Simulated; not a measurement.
**How settings change the result for Cu/Pt superlattice along [001] (72 atoms)**

One fixed geometry of Cu/Pt superlattice along [001] (72 atoms) is solved on a ladder of settings. A setting counts as converged where the r.m.s. difference of forces stays under 1 % of the r.m.s. force.

Program: an electronic-structure code. Level of theory: Kohn-Sham DFT, PBE, PAW (set soft_2), plane waves. Results are calculated unless marked as measured.

## (1) The structure

The cell holds 72 atoms: 54 Cu and 18 Pt. Cell: a = 8.324 Å, b = 8.324 Å, c = 13.130 Å, α = 90.0°, β = 90.0°, γ = 90.0°. It derives from Cu and Pt. Fcc lattice with in-plane constant 3.924 Å; 3 periods of Cu and 1 of Pt along [001], 3 x 3 in-plane cells; the two parts stretched along z by 0.8705 and 1.0; minimised with a classical potential (one cell length free). Regions: Cu, 54 atoms (54 Cu); Pt, 18 atoms (18 Pt).

Limits known from the start: The host structure and its lattice constant were typed by rule, without a check against the phase diagram. Spin–orbit coupling is left out, which matters for the levels of the heavy elements.

## (2) Plane-wave single point

The first run fixes the reference, at a cutoff of 420 eV.

input.yaml reads:

```yaml
crystal:
  lattice:
    - [8.32406, 0.0, 0.0]
    - [0.0, 8.32406, 0.0]
    - [0.0, 0.0, 13.12984]
  atoms:
    - { symbol: Cu, position: [0.0, 0.0, 0.04396] }
    - { symbol: Cu, position: [0.33333, 0.0, 0.04396] }
    - { symbol: Cu, position: [0.66667, 0.0, 0.04396] }
    - { symbol: Cu, position: [0.0, 0.33333, 0.04396] }
    - { symbol: Cu, position: [0.33333, 0.33333, 0.04396] }
    - { symbol: Cu, position: [0.66667, 0.33333, 0.04396] }
    - { symbol: Cu, position: [0.16667, 0.16667, 0.16097] }
    - { symbol: Cu, position: [0.5, 0.16667, 0.16097] }
    - { symbol: Cu, position: [0.83333, 0.16667, 0.16097] }
    - { symbol: Cu, position: [0.0, 0.0, 0.27942] }
    - { symbol: Cu, position: [0.33333, 0.0, 0.27942] }
    - { symbol: Cu, position: [0.66667, 0.0, 0.27942] }
    - { symbol: Cu, position: [0.0, 0.66667, 0.04396] }
    - { symbol: Cu, position: [0.33333, 0.66667, 0.04396] }
    - { symbol: Cu, position: [0.66667, 0.66667, 0.04396] }
    - { symbol: Cu, position: [0.16667, 0.5, 0.16097] }
    - { symbol: Cu, position: [0.5, 0.5, 0.16097] }
    - { symbol: Cu, position: [0.83333, 0.5, 0.16097] }
    - { symbol: Cu, position: [0.0, 0.33333, 0.27942] }
    - { symbol: Cu, position: [0.33333, 0.33333, 0.27942] }
    - { symbol: Cu, position: [0.66667, 0.33333, 0.27942] }
    - { symbol: Cu, position: [0.16667, 0.16667, 0.39803] }
    - { symbol: Cu, position: [0.5, 0.16667, 0.39803] }
    - { symbol: Cu, position: [0.83333, 0.16667, 0.39803] }
    - { symbol: Cu, position: [0.0, 0.0, 0.51647] }
    - { symbol: Cu, position: [0.33333, 0.0, 0.51647] }
    - { symbol: Cu, position: [0.66667, 0.0, 0.51647] }
    - { symbol: Cu, position: [0.16667, 0.83333, 0.16097] }
    - { symbol: Cu, position: [0.5, 0.83333, 0.16097] }
    - { symbol: Cu, position: [0.83333, 0.83333, 0.16097] }
    - { symbol: Cu, position: [0.0, 0.66667, 0.27942] }
    - { symbol: Cu, position: [0.33333, 0.66667, 0.27942] }
    - { symbol: Cu, position: [0.66667, 0.66667, 0.27942] }
    - { symbol: Cu, position: [0.16667, 0.5, 0.39803] }
    - { symbol: Cu, position: [0.5, 0.5, 0.39803] }
    - { symbol: Cu, position: [0.83333, 0.5, 0.39803] }
    - { symbol: Cu, position: [0.0, 0.33333, 0.51647] }
    - { symbol: Cu, position: [0.33333, 0.33333, 0.51647] }
    - { symbol: Cu, position: [0.66667, 0.33333, 0.51647] }
    - { symbol: Cu, position: [0.16667, 0.16667, 0.63349] }
    - { symbol: Cu, position: [0.5, 0.16667, 0.63349] }
    - { symbol: Cu, position: [0.83333, 0.16667, 0.63349] }
    - { symbol: Pt, position: [0.0, 0.0, 0.76212] }
    - { symbol: Pt, position: [0.33333, 0.0, 0.76212] }
    - { symbol: Pt, position: [0.66667, 0.0, 0.76212] }
    - { symbol: Cu, position: [0.16667, 0.83333, 0.39803] }
    - { symbol: Cu, position: [0.5, 0.83333, 0.39803] }
    - { symbol: Cu, position: [0.83333, 0.83333, 0.39803] }
    - { symbol: Cu, position: [0.0, 0.66667, 0.51647] }
    - { symbol: Cu, position: [0.33333, 0.66667, 0.51647] }
    - { symbol: Cu, position: [0.66667, 0.66667, 0.51647] }
    - { symbol: Cu, position: [0.16667, 0.5, 0.63349] }
    - { symbol: Cu, position: [0.5, 0.5, 0.63349] }
    - { symbol: Cu, position: [0.83333, 0.5, 0.63349] }
    - { symbol: Pt, position: [0.0, 0.33333, 0.76212] }
    - { symbol: Pt, position: [0.33333, 0.33333, 0.76212] }
    - { symbol: Pt, position: [0.66667, 0.33333, 0.76212] }
    - { symbol: Pt, position: [0.16667, 0.16667, 0.91532] }
    - { symbol: Pt, position: [0.5, 0.16667, 0.91532] }
    - { symbol: Pt, position: [0.83333, 0.16667, 0.91532] }
    - { symbol: Cu, position: [0.16667, 0.83333, 0.63349] }
    - { symbol: Cu, position: [0.5, 0.83333, 0.63349] }
    - { symbol: Cu, position: [0.83333, 0.83333, 0.63349] }
    - { symbol: Pt, position: [0.0, 0.66667, 0.76212] }
    - { symbol: Pt, position: [0.33333, 0.66667, 0.76212] }
    - { symbol: Pt, position: [0.66667, 0.66667, 0.76212] }
    - { symbol: Pt, position: [0.16667, 0.5, 0.91532] }
    - { symbol: Pt, position: [0.5, 0.5, 0.91532] }
    - { symbol: Pt, position: [0.83333, 0.5, 0.91532] }
    - { symbol: Pt, position: [0.16667, 0.83333, 0.91532] }
    - { symbol: Pt, position: [0.5, 0.83333, 0.91532] }
    - { symbol: Pt, position: [0.83333, 0.83333, 0.91532] }
kpoints:
  mp_grid: { grid: [2, 2, 2] }
hamiltonian:
  xc: pbe
scf:
  occupations: { method: cold, width: 0.15 }
output:
  forces: true
  stress: true
  populations: intrinsic
  dos:
    method: { smearing: { sigma: 0.08 } }
    de: 0.1
    projected:
      site_lists:
        Cu: [0, 1, 2, 3, 4, 5, 6, 7, 8, 9, 10, 11, 12, 13, 14, 15, 16, 17, 18, 19, 20, 21, 22, 23, 24, 25, 26, 27, 28, 29, 30, 31, 32, 33, 34, 35, 36, 37, 38, 39, 40, 41, 45, 46, 47, 48, 49, 50, 51, 52, 53, 60, 61, 62]
        Pt: [42, 43, 44, 54, 55, 56, 57, 58, 59, 63, 64, 65, 66, 67, 68, 69, 70, 71]
  eigenvalues: true
  write_density: true
  write_potential: true
  volumetric_format: npy
  elf: true
```

On the command line:

```bash
$ dft run input.yaml --threads 4 --pin off --max-ram 8192MiB --backend cpu --events-out ev --progress --plain --runs-dir out
```

Numbers of over 12 decimals in the logs are rounded to 6 here.

The program printed:

```text
Warning: the atoms were moved onto the symmetric positions of the space group found under crystal.symmetry.tolerance 1.0e-5 (fractional; no operation is sought that the atoms, as they stand in a round, miss by more than twice it, and no atom is moved by as much as it), and the run uses the moved positions. [...]
Engine: dft, aarch64-unknown-linux-gnu
Pseudopotentials: kind: paw
Pseudopotential: Cu, paw, valence charge 19, recommended cutoff 420 eV (normal), Cu.paw
Pseudopotential: Pt, paw, valence charge 18, recommended cutoff 420 eV (normal), Pt.paw
Functional definition: PBE
  parameter kappa = 0.804
  parameter beta = 0.066725
  exchange = pbe_x(kappa = kappa, mu = beta*pi^2/3)
  correlation = pbe_c(beta = beta)
Crystal: 72 atoms, lattice volume = 909.766 Å³
Basis set: ecut = 420 eV, 17699 PW (Γ), exchange–correlation on 120×120×180 points (8 copies of the dense FFT grid, shifted against one another)
Bands: 810, of which v1, the nominal top of the filled ones, is band 675 counted from 1 (674 counted from 0)
Symmetry: 144 space group operations
Space group: P4/nmm (ITA 129), of the structure as read, at distance tolerance 9.7e-5 Å
k-points: 6 of 8
Non-local potential: Cu, projectors of the file, l = 0: 3, l = 1: 2, l = 2: 3, l = 3: 1
Non-local potential: Pt, projectors of the file, l = 0: 3, l = 1: 2, l = 2: 2, l = 3: 1
PAW form: soft (Blöchl's): semilocal exchange-correlation on the pseudo side does not see the compensation charge
PAW one-centre angular grid: Cu, 590 points (default); XC on 64 Gauss nodes
PAW one-centre angular grid: Pt, 590 points (default); XC on 64 Gauss nodes
Initial density: superposition of atomic densities (neutral atoms: chi_scale 0, normalization atom), corrected by the library's trained network
Initial wavefunctions: pseudopotential atomic-orbital guess
Functional: x = pbe(κ = 0.804, μ = 0.219515), c = pbe(β = 0.066725)
SCF iter   1: F=—  HF=-583176.207987 eV  |F-HF|=—  |Δ(HF+E_count)|=         —  Δρ=9.17e-3  dr2=3.27e0  ethr=1.77e-3  ⟨swp⟩=4.8  Hψ=16276  notcnv=0  defer=151
preconditioner: auto → Kerker (q_TF=auto, 2.914 Å⁻¹)  [metal: Δε(μ)=0.038 eV  Ē_g=9.633 eV  σ=0.150 eV  W_gap=0.16  n_scr=376 (ndim 8)  ℏωp=34.3 eV  f_vac=0.000  D(μ)=36.50/eV (n_scr^D=302)]
SCF iter   2: F=—  HF=-583176.124342 eV  |F-HF|=—  |Δ(HF+E_count)|=   8.36e-2  S|Δr|=    0.00e0  Δρ=4.17e-3  dr2=1.22e0  ethr=2.42e-4  ⟨swp⟩=1.0  Hψ=5592  notcnv=0  defer=151
SCF iter   3: F=—  HF=-583176.086469 eV  |F-HF|=—  |Δ(HF+E_count)|=   3.79e-2  S|Δr|=    0.00e0  Δρ=2.25e-3  dr2=2.26e-1  ethr=9.05e-5  ⟨swp⟩=1.8  Hψ=4173  notcnv=0  defer=151
SCF iter   4: F=—  HF=-583176.076360 eV  |F-HF|=—  |Δ(HF+E_count)|=   1.01e-2  S|Δr|=    0.00e0  Δρ=8.91e-4  dr2=3.48e-2  ethr=1.68e-5  ⟨swp⟩=2.0  Hψ=5666  notcnv=0  defer=151
SCF iter   5: F=—  HF=-583176.073411 eV  |F-HF|=—  |Δ(HF+E_count)|=   2.95e-3  S|Δr|=    0.00e0  Δρ=3.76e-4  dr2=7.88e-3  ethr=2.57e-6  ⟨swp⟩=2.0  Hψ=6586  notcnv=0  defer=151
SCF iter   6: F=—  HF=-583176.073228 eV  |F-HF|=—  |Δ(HF+E_count)|=   1.83e-4  S|Δr|=    0.00e0  Δρ=1.23e-4  dr2=4.38e-4  ethr=5.84e-7  ⟨swp⟩=2.0  Hψ=4375  notcnv=0  defer=151
SCF iter   7: F=—  HF=-583176.072632 eV  |F-HF|=—  |Δ(HF+E_count)|=   5.96e-4  S|Δr|=    0.00e0  Δρ=1.52e-4  dr2=1.71e-4  ethr=3.24e-8  ⟨swp⟩=2.0  Hψ=6346  notcnv=0  defer=151
SCF iter   8: F=—  HF=-583176.072567 eV  |F-HF|=—  |Δ(HF+E_count)|=   6.47e-5  S|Δr|=    0.00e0  Δρ=4.05e-5  dr2=5.14e-5  ethr=1.27e-8  ⟨swp⟩=2.0  Hψ=7097  notcnv=0  defer=151
SCF iter   9: F=—  HF=-583176.072303 eV  |F-HF|=—  |Δ(HF+E_count)|=   2.64e-4  S|Δr|=    0.00e0  Δρ=1.15e-5  dr2=3.90e-6  ethr=3.81e-9  ⟨swp⟩=1.8  Hψ=5810  notcnv=0  defer=155
SCF iter  10: F=—  HF=-583176.072302 eV  |F-HF|=—  |Δ(HF+E_count)|=   3.17e-7  S|Δr|=    0.00e0  Δρ=9.13e-6  dr2=9.45e-7  ethr=2.89e-10  ⟨swp⟩=2.0  Hψ=6446  notcnv=0  defer=155
SCF iter  11: F=—  HF=-583176.072302 eV  |F-HF|=—  |Δ(HF+E_count)|=   1.27e-7  S|Δr|=    0.00e0  Δρ=3.73e-6  dr2=1.47e-7  ethr=7.00e-11  ⟨swp⟩=2.0  Hψ=6171  notcnv=0  defer=155
SCF iter  12: F=-583176.072302 eV  HF=-583176.072302 eV  |F-HF|=4.37e-8  |Δ(HF+E_count)|=   6.52e-9  S|Δr|=    0.00e0  Δρ=1.52e-6  dr2=5.03e-8  ethr=7.41e-12  ⟨swp⟩=11.8  Hψ=33237  notcnv=0
SCF 1 converged in 12 iterations: F = -583176.072302 eV  dr2 = 5.03e-8
  greatest PAW one-centre occupation: 1.000 electrons in one spin orbital (limit 2), on the Pt atom at site 71 (counted from 0), in its partial waves of l = 0
SCF converged after 12 iterations
Stability not checked: this state was not tested for a lower state beside it, because cold or Methfessel-Paxton smearing, or corrected tetrahedra, fill the levels in a way that the test cannot read (fill_not_monotonic; see scf.lower_state_search)
Free energy (F): -583176.072302 eV
Harris-Foulkes:  -583176.072302 eV  (|F-HF|=4.37e-8)
Internal energy: -583176.399882 eV  (E = F + TS)
E sigma→0 (E₀):  -583176.181496 eV
Entropy (-TS):   0.327580 eV (4.550 meV/atom)
Fermi energy:    18.418353 eV
--- Per-component energies (eV) ---
  E_band       = -21199.777242
  E_kinetic    = 27690.308411
  E_local      = -260998.664459  (includes V_loc(G=0)·N_el)
  E_nonlocal   = 24669.628952
  E_hartree    = 114381.590143
  E_xc         = -9556.181675
  E_vxc        = -11703.030310  (∫ρ·V_xc dr)
  E_paw        = -259983.786515  (= ΣΔE_a)
  E_vpaw       = -29621.180987  (= ΣTr[D̂ρ^β])
  E_aug_tail   = 0.018222  (compensation charges beyond the density's cutoff)
  E_ewald      = -219379.312961
  E_smearing   = 0.327580  (= −TS)
  E_closure    = 0.000000  (closes the sum)
  Σ components = -583176.072302   (vs F -583176.072302, Δ=0.00e0)
--- Forces (eV/Å), atoms counted from 1 ---
  atom   1  Cu     0.00000000     0.00000000     0.34257786
  atom   2  Cu     0.00000000     0.00000000     0.34257786
  atom   3  Cu     0.00000000     0.00000000     0.34257786
  atom   4  Cu     0.00000000    -0.00000000     0.34257786
  atom   5  Cu     0.00000000     0.00000000     0.34257786
  atom   6  Cu     0.00000000     0.00000000     0.34257786
  atom   7  Cu     0.00000000    -0.00000000     0.10953177
  atom   8  Cu     0.00000000     0.00000000     0.10953177
  atom   9  Cu     0.00000000    -0.00000000     0.10953177
  atom  10  Cu    -0.00000000    -0.00000000     0.05650544
  atom  11  Cu    -0.00000000    -0.00000000     0.05650544
  atom  12  Cu    -0.00000000    -0.00000000     0.05650544
  atom  13  Cu     0.00000000     0.00000000     0.34257786
  atom  14  Cu     0.00000000     0.00000000     0.34257786
[...]
atom  71  Pt     0.00000000    -0.00000000    -0.09711278
  atom  72  Pt     0.00000000    -0.00000000    -0.09711278
  max |Σ_I F_I| component: 8.74e-16 eV/Å
--- Stress (GPa, compression-positive) ---
        3.927179      -0.000000      -0.000000
        0.000000       3.927179       0.000000
       -0.000000       0.000000       4.215064
  P = ⅓ Tr σ = 4.0231 GPa (40.231 kbar)
--- Band table (eV; the first three rows and the last of 6) ---
  k-point 0: bands = ["-93.9074", "-93.9015", "-93.9015", "-93.9015", [... 794 levels ...], "30.2067", "30.2067", "30.2067", "30.5949", "30.5949", "30.6065", "30.6065", "30.6065", "30.6065", "30.7596", "30.7596", "30.7596"]
[...]
--- intrinsic populations: 72 sites ---
  site symbol       q [e]
     0     Cu     18.8259
     1     Cu     18.8259
     2     Cu     18.8259
[...]
71     Pt     18.2839
  spilling = 0.000000 (of n_electrons = 1350.000000)
```

Wall time 4.5 min (4 threads of Arm Neoverse V2, shared host); peak memory 5.8 GiB.

The column dr2 measures how far the density is from self-consistency, as an energy; F and HF (Harris–Foulkes) agree once it is small.

The program notes that it cut back its work space to fit the memory limit and positions were snapped to a detected symmetry.

Numbers from this run:

```
free energy                             : -583176.0723 eV
free energy per atom                    : -8099.6677 eV/atom
SCF cycles                              : 12
pressure                                : 4.023 GPa
r.m.s. force component                  : 0.1088 eV/Å
longest force                           : 0.3426 eV/Å
Fermi energy                            : 18.42 eV
levels partly filled by over 2 per cent : 30
```

The r.m.s. force component of 0.11 eV/Å and the pressure of 4.0 GPa set the scale for the differences below.

## (3) Functional BLYP

BLYP pairs Becke exchange with LYP correlation, a common choice for molecules and liquids; it tends to underbind solids.

This step: Kohn-Sham DFT, BLYP, PAW (set soft_2), plane waves.

input.yaml, the sections that differ from step 2:

```yaml
hamiltonian:
  xc: blyp
output:
  forces: true
  stress: true
  populations: true
  dos:
    method: { smearing: { sigma: 0.15 } }
    de: 0.1
    projected:
      site_lists:
        Cu: [0, 1, 2, 3, 4, 5, 6, 7, 8, 9, 10, 11, 12, 13, 14, 15, 16, 17, 18, 19, 20, 21, 22, 23, 24, 25, 26, 27, 28, 29, 30, 31, 32, 33, 34, 35, 36, 37, 38, 39, 40, 41, 45, 46, 47, 48, 49, 50, 51, 52, 53, 60, 61, 62]
        Pt: [42, 43, 44, 54, 55, 56, 57, 58, 59, 63, 64, 65, 66, 67, 68, 69, 70, 71]
  eigenvalues: true
# crystal, kpoints, scf: as in step 2
```

The program printed:

```text
[...]
Crystal: 72 atoms, lattice volume = 909.766 Å³
Basis set: ecut = 420 eV, 17699 PW (Γ), exchange–correlation on 120×120×180 points (8 copies of the dense FFT grid, shifted against one another)
Bands: 810, of which v1, the nominal top of the filled ones, is band 675 counted from 1 (674 counted from 0)
Symmetry: 144 space group operations
[...]
k-points: 6 of 8
[...]
SCF iter   1: F=—  HF=-584128.975977 eV  |F-HF|=—  |Δ(HF+E_count)|=         —  Δρ=2.15e-2  dr2=4.74e0  ethr=1.77e-3  ⟨swp⟩=4.8  Hψ=16683  notcnv=0  defer=176
[...]
SCF iter  11: F=—  HF=-584128.486486 eV  |F-HF|=—  |Δ(HF+E_count)|=   1.02e-7  S|Δr|=    0.00e0  Δρ=6.24e-6  dr2=7.72e-7  ethr=2.17e-10  ⟨swp⟩=2.0  Hψ=5255  notcnv=0  defer=469
SCF iter  12: F=-584128.486486 eV  HF=-584128.486486 eV  |F-HF|=3.27e-8  |Δ(HF+E_count)|=   3.09e-8  S|Δr|=    0.00e0  Δρ=1.76e-6  dr2=3.97e-8  ethr=7.41e-12  ⟨swp⟩=7.2  Hψ=22678  notcnv=0
SCF 1 converged in 12 iterations: F = -584128.486486 eV  dr2 = 3.97e-8
[...]
SCF converged after 12 iterations
[...]
Free energy (F): -584128.486486 eV
[...]
Internal energy: -584128.827814 eV  (E = F + TS)
E sigma→0 (E₀):  -584128.600262 eV
Entropy (-TS):   0.341329 eV (4.741 meV/atom)
Fermi energy:    18.877751 eV
Step filling:    the computed levels leave a gap of 0.0000 eV = 0.0 smearing widths at the electron count; against every level under it full and every level over it empty, smearing changes F+E_penalty+E_count by +72.119 meV and its σ→0 estimate by -41.657 meV
[...]
Σ components = -584128.486486   (vs F -584128.486486, Δ=0.00e0)
--- Forces (eV/Å), atoms counted from 1 ---
  atom   1  Cu    -0.00000000    -0.00000000     0.48167622
  atom   2  Cu    -0.00000000    -0.00000000     0.48167622
  atom   3  Cu    -0.00000000     0.00000000     0.48167622
  atom   4  Cu    -0.00000000    -0.00000000     0.48167622
[...]
atom  72  Pt     0.00000000    -0.00000000     0.07160723
  max |Σ_I F_I| component: 1.57e-15 eV/Å
--- Stress (GPa, compression-positive) ---
       14.116179       0.000000      -0.000000
        0.000000      14.116179       0.000000
       -0.000000       0.000000      14.192689
  P = ⅓ Tr σ = 14.1417 GPa (141.417 kbar)
--- Band table (eV; the first three rows and the last of 6) ---
[...]
--- Löwdin populations: 72 sites ---
  site symbol       q [e]
     0     Cu     18.7192
     1     Cu     18.7192
     2     Cu     18.7192
[...]
71     Pt     18.0253
  spilling = 0.007887 (of n_electrons = 1350.000000)
```

Run time: 4.6 min. Hardware: 4 threads; peak memory 5.8 GiB.

Forces differ from the reference by 63 meV/Å r.m.s., 58 % of their size; the pressure by +10 GPa.

## (4) Γ point alone

Dropping to Γ tests how far the cell itself samples the zone.

This step: Kohn-Sham DFT, PBE, PAW (set soft_2), plane waves.

Edit input.yaml of step 3 so:

```diff
@@ -8,5 +8,5 @@
 kpoints:
-  mp_grid: { grid: [2, 2, 2] }
+  mp_grid: { grid: [1, 1, 1] }
 hamiltonian:
-  xc: blyp
+  xc: pbe
 scf:
@@ -18,3 +18,3 @@
   dos:
-    method: { smearing: { sigma: 0.15 } }
+    method: { smearing: { sigma: 0.1 } }
     de: 0.1
```

The program printed:

```text
[...]
Crystal: 72 atoms, lattice volume = 909.766 Å³
Basis set: ecut = 420 eV, 17699 PW (Γ), exchange–correlation on 120×120×180 points (8 copies of the dense FFT grid, shifted against one another)
Bands: 810, of which v1, the nominal top of the filled ones, is band 675 counted from 1 (674 counted from 0)
Symmetry: 144 space group operations
[...]
k-points: 1
[...]
SCF iter   1: F=—  HF=-583173.867851 eV  |F-HF|=—  |Δ(HF+E_count)|=         —  Δρ=2.26e-2  dr2=3.72e0  ethr=1.77e-3  ⟨swp⟩=5.0  Hψ=2837  notcnv=0  defer=50
[...]
SCF iter  10: F=-583173.332224 eV  HF=-583173.332224 eV  |F-HF|=5.69e-8  |Δ(HF+E_count)|=   2.37e-7  S|Δr|=    0.00e0  Δρ=2.69e-6  dr2=4.93e-8  ethr=7.41e-12  ⟨swp⟩=8.0  Hψ=4751  notcnv=0
SCF 1 converged in 10 iterations: F = -583173.332224 eV  dr2 = 4.93e-8
[...]
SCF converged after 10 iterations
[...]
Free energy (F): -583173.332224 eV
[...]
Internal energy: -583173.137814 eV  (E = F + TS)
E sigma→0 (E₀):  -583173.267420 eV
Entropy (-TS):   -0.194410 eV (-2.700 meV/atom)
Fermi energy:    18.441202 eV
[...]
--- Forces (eV/Å), atoms counted from 1 ---
  atom   1  Cu    -0.00000000     0.00000000    -0.13866442
  atom   2  Cu    -0.00000000     0.00000000    -0.13866442
  atom   3  Cu    -0.00000000     0.00000000    -0.13866442
  atom   4  Cu    -0.00000000     0.00000000    -0.13866442
  atom   5  Cu    -0.00000000     0.00000000    -0.13866442
  atom   6  Cu    -0.00000000     0.00000000    -0.13866442
  atom   7  Cu     0.00000000    -0.00000000     0.03833561
  atom   8  Cu     0.00000000    -0.00000000     0.03833561
  atom   9  Cu     0.00000000    -0.00000000     0.03833561
  atom  10  Cu    -0.00000000    -0.00000000     0.11536965
  atom  11  Cu    -0.00000000    -0.00000000     0.11536965
  atom  12  Cu    -0.00000000    -0.00000000     0.11536965
  atom  13  Cu    -0.00000000     0.00000000    -0.13866442
  atom  14  Cu    -0.00000000     0.00000000    -0.13866442
[...]
atom  71  Pt     0.00000000     0.00000000    -0.62690687
  atom  72  Pt     0.00000000     0.00000000    -0.62690687
  max |Σ_I F_I| component: 6.66e-16 eV/Å
--- Stress (GPa, compression-positive) ---
        5.715593      -0.000000       0.000000
       -0.000000       5.715593      -0.000000
        0.000000      -0.000000       3.661608
  P = ⅓ Tr σ = 5.0309 GPa (50.309 kbar)
--- Band table (eV) ---
[...]
--- Löwdin populations: 72 sites ---
  site symbol       q [e]
     0     Cu     18.7049
     1     Cu     18.7049
     2     Cu     18.7049
[...]
71     Pt     18.0501
  spilling = 0.008172 (of n_electrons = 1350.000000)
```

Wall time 37 s (4 threads); peak memory 2 GiB; 2.3 min of CPU time.

Forces differ from the reference by 208 meV/Å r.m.s., 192 % of their size, far over a tolerance of 1 %; the energy by +38 meV/atom and the pressure by +1.0 GPa. The setting is coarser than the default on purpose.

(Continued in part 2 of 2.)

[Logs are printed without paths, hosts, clocks, repeated set-up lines and the standing remarks that a program may print on its own settings, such as how far it seeks lower states.]

[Hosts, paths, dates, database ids (printed as entryN), source tags and the programs' standing remarks are cut or masked in the printed files.]
